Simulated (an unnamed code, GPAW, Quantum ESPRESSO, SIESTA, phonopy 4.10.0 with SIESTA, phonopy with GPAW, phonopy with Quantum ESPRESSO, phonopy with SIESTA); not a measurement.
# Ba3V (Fm-3m): modes at Γ in several programs, part 2 of 2

Is this structure of Ba3V (Fm-3m) stable at the zone centre, and do the programs agree?

Quantum ESPRESSO 7.5; DFT LDA, plane waves, GBRV ultrasoft pseudopotentials (first level; the others are named where they enter).

So far, highest optical zone-centre mode (no LO-TO term) (cm⁻¹): step 5 (force constants by phonopy, Quantum ESPRESSO LDA (own cell)) 84.0; step 7 (from forces to phonons, GPAW LDA) 85.7; step 10 (from forces to phonons, SIESTA PBEsol TZP) 186.

The structure was built from a prototype and need not be the compound's stable phase.

### 12. Displaced cells, SIESTA PBEsol DZP

Strictly confined atomic orbitals (DZP) keep the basis small; forces then carry an error of the basis and a ripple from the real-space grid.

This step: DFT PBEsol, numerical atomic orbitals (DZP), PseudoDojo norm-conserving pseudopotentials converted to PSML (SIESTA 5.4.2).

Contents of forces.py:

```python
import os
import numpy as np
from ase.io import read, write
from ase.units import Rydberg
from ase.calculators.siesta import Siesta
from ase.calculators.siesta.parameters import Species
from glob import glob

def calculator(label):
    return Siesta(label='siesta', directory=label, command='mpirun -n 4 siesta < PREFIX.fdf > PREFIX.out', xc='PBEsol', basis_set='DZP',
                  energy_shift=0.01 * Rydberg, mesh_cutoff=800 * Rydberg, spin='non-polarized', pseudo_path=os.path.abspath('pseudo'), symlink_pseudos=True,
                  species=[Species(symbol=e, basis_set='DZP', pseudopotential=e + '.psml') for e in ['V', 'Ba']],
                  fdf_arguments={'kgrid.MonkhorstPack': ['10 0 0 0.0', '0 10 0 0.0', '0 0 10 0.0'], 'SCF.DM.Tolerance': 1e-6, 'MaxSCFIterations': 200, 'SCF.MustConverge': True,
                                 'ElectronicTemperature': '0.1 eV', 'SCF.Mixer.Weight': 0.2, 'SCF.Mixer.History': 8, 'Diag.ParallelOverK': True,
                                 'Grid.CellSampling': ['0.5 0.5 0.0', '0.5 0.0 0.5', '0.0 0.5 0.5']})

forces = []
for name in sorted(glob('POSCAR-*')):
    atoms = read(name, format='vasp')
    atoms.calc = calculator(name.replace('POSCAR', 'disp'))
    forces.append(atoms.get_forces())
    print(name, 'energy', round(atoms.get_potential_energy(), 6), 'eV  largest force', round(float(abs(forces[-1]).max()), 5), 'eV/A', flush=True)
np.save('forces.npy', np.array(forces))
```

Contents of POSCAR:

```
V  Ba
 1.0000000000000000
    -4.0963267999999973    0.0000000000000000    4.0963267999999973
     0.0000000000000000    4.0963267999999982    4.0963267999999973
    -4.0963267999999973    4.0963267999999982    0.0000000000000000
 V   Ba 
   1   3
Direct
 -0.0000000000000000  0.0000000000000000 -0.0000000000000000
  0.5000000000000000  0.5000000000000000  0.5000000000000000
  0.7500000000000000  0.7500000000000000  0.7500000000000000
  0.2500000000000000  0.2500000000000000  0.2500000000000000
```

Contents of displace.py:

```python
import phonopy
from phonopy.interface.calculator import read_crystal_structure, write_supercells_with_displacements

cell, info = read_crystal_structure('POSCAR', interface_mode='vasp')
ph = phonopy.Phonopy(cell, supercell_matrix=[1, 1, 1], primitive_matrix='P')
ph.generate_displacements(distance=0.01)
write_supercells_with_displacements('vasp', ph.supercell, ph.supercells_with_displacements)
ph.save('phonopy_disp.yaml')
print(len(ph.supercells_with_displacements), 'displaced supercells of', len(ph.supercell), 'atoms')
```

Started as:

```sh
python displace.py
python forces.py
```

Numbers from this step:

```yaml
net_force_left_over_by_displaced_cell: 3.30e-4, 7.00e-5, 6.00e-5 eV/Å
```

The largest force components lie between 0.035 and 0.062 eV/Å.

### 13. Force constants by phonopy, SIESTA PBEsol DZP

Contents of phonons.py:

```python
import numpy as np
import phonopy

ph = phonopy.load('phonopy_disp.yaml', produce_fc=False, is_nac=False)
f = np.load('forces.npy')
ph.forces = f - f.mean(axis=1, keepdims=True)
ph.produce_force_constants()
ph.symmetrize_force_constants()
ph.run_qpoints([[0, 0, 0]])
print('THz', np.round(ph.qpoints.frequencies[0], 3))
ph.set_irreps([0, 0, 0], degeneracy_tolerance=0.05)
ph.show_irreps()
```

Started as:

```sh
python phonons.py
```

Numbers from this step:

```
highest optical zone-centre mode (no LO-TO term) : 188.8 cm⁻¹
lowest optical zone-centre mode                  : 110.4 cm⁻¹
```

No LO-TO term; unit eigenvectors of the mass-weighted matrix. The modes at Γ (shares of kinetic energy by element, %):

| mode | frequency (cm⁻¹) | symmetry | V % | Ba % |
| --- | --- | --- | --- | --- |
| 1 | 0.0 | T1u | 11 | 89 |
| 2 | 0.0 | T1u | 11 | 89 |
| 3 | 0.0 | T1u | 11 | 89 |
| 4 | 110.4 | T1u | 21 | 79 |
| 5 | 110.4 | T1u | 21 | 79 |
| 6 | 110.4 | T1u | 21 | 79 |
| 7 | 153.8 | T2g | 0 | 100 |
| 8 | 153.8 | T2g | 0 | 100 |
| 9 | 153.8 | T2g | 0 | 100 |
| 10 | 188.8 | T1u | 68 | 32 |
| 11 | 188.8 | T1u | 68 | 32 |
| 12 | 188.8 | T1u | 68 | 32 |

The highest optical mode goes from 84 cm⁻¹ in the first level to 189 cm⁻¹ in the same cell, which was relaxed with LDA and not with PBEsol.

### 14. The two compared: Quantum ESPRESSO LDA GBRV ultrasoft 40 (own cell) and SIESTA PBEsol DZP

Worked out from the results:

```yaml
root_mean_square_difference: 85.69 cm⁻¹
largest_difference: 104.8 cm⁻¹
```

Optical modes, paired by symmetry label. Frequencies side by side, by row:

| q (reciprocal lattice) | mode | Quantum ESPRESSO LDA GBRV ultrasoft 40 (own cell) (cm⁻¹) | SIESTA PBEsol DZP (cm⁻¹) |
| --- | --- | --- | --- |
| 0 0 0 | 4 | 56.14 | 110.4 |
| 0 0 0 | 5 | 56.14 | 110.4 |
| 0 0 0 | 6 | 56.14 | 110.4 |
| 0 0 0 | 7 | 63.82 | 153.8 |
| 0 0 0 | 8 | 63.82 | 153.8 |
| 0 0 0 | 9 | 63.82 | 153.8 |
| 0 0 0 | 10 | 83.95 | 188.8 |
| 0 0 0 | 11 | 83.95 | 188.8 |
| 0 0 0 | 12 | 83.95 | 188.8 |

The largest difference on the solved modes is 104.8 cm⁻¹, 125 % of the first level's highest frequency, on a mode that goes from 84 to 189 cm⁻¹.

### 15. All levels side by side

Results are set side by side.

Optical modes at the zone centre, no LO-TO term. Levels:

| level | volume (Å³/atom) | highest (cm⁻¹) | median (cm⁻¹) | lowest optical (cm⁻¹) | imaginary modes |
| --- | --- | --- | --- | --- | --- |
| Quantum ESPRESSO LDA GBRV ultrasoft 40 (own cell) | 34.37 | 84 | 63.8 | 56.1 | 0 |
| GPAW LDA 500 | 34.37 | 85.7 | 65.6 | 59.2 | 0 |
| SIESTA PBEsol TZP | 34.37 | 186.4 | 152.7 | 116.4 | 0 |
| SIESTA PBEsol DZP | 34.37 | 188.8 | 153.8 | 110.4 | 0 |

The highest mode spans 84.0 to 188.8 cm⁻¹ over the rows.

### 16. Summary of results

- space group after relaxation: Fm-3m
- highest and lowest optical mode, Quantum ESPRESSO LDA GBRV ultrasoft 40 (own cell): 84 and 56 cm⁻¹
- highest and lowest optical mode, GPAW LDA 500: 86 and 59 cm⁻¹
- highest and lowest optical mode, SIESTA PBEsol TZP: 186 and 116 cm⁻¹
- highest and lowest optical mode, SIESTA PBEsol DZP: 189 and 110 cm⁻¹
- highest optical zone-centre mode (no LO-TO term) (first level): 84.0 cm⁻¹

What this shows: With Quantum ESPRESSO LDA the optical modes of Ba3V at the zone centre run from 56 to 84 cm⁻¹, so it is stable at Γ. In the first level's cell, GPAW LDA 500 misses Quantum ESPRESSO LDA GBRV ultrasoft 40 by 2.7 %, and SIESTA PBEsol TZP, the farthest, misses it by 102 % of its highest frequency (root mean square). Of the further levels SIESTA PBEsol TZP and SIESTA PBEsol DZP stand closest, 4.5 % apart by the same measure, nearer to each other than either is to the first. The levels ran on unlike k meshes (10×10×10 and 8×8×8), which enters the differences in a metal. No row of the table has an imaginary mode at the zone centre; other wavevectors were not solved. These are harmonic frequencies at zero temperature: anharmonic shifts and linewidths and thermal expansion are left out. Spin-orbit coupling is left out, which can matter for the heavy elements here. In a metal the frequencies hang on the k mesh and the smearing, most of all near Kohn anomalies. The runs are without spin polarisation, although the cell has an odd electron count or an open d or f shell, so a magnetic state was not tested. The unnamed code's run uses PAW files made for PBE under another functional. The structure is a hypothetical one, built on a prototype. The electrons are smeared by 0.1 eV in the forces, which acts like an electron temperature; in a metal or semimetal, modes can move by several per cent with it and with the k mesh.

[Host names and launcher messages were left out of these logs when they were recorded.]

[Logs are printed without paths, hosts, clocks, repeated set-up lines and the standing remarks that a program may print on its own settings, such as how far it seeks lower states.]

[Hosts, paths, dates, database ids (printed as entryN), source tags and the programs' standing remarks are cut or masked in the printed files.]
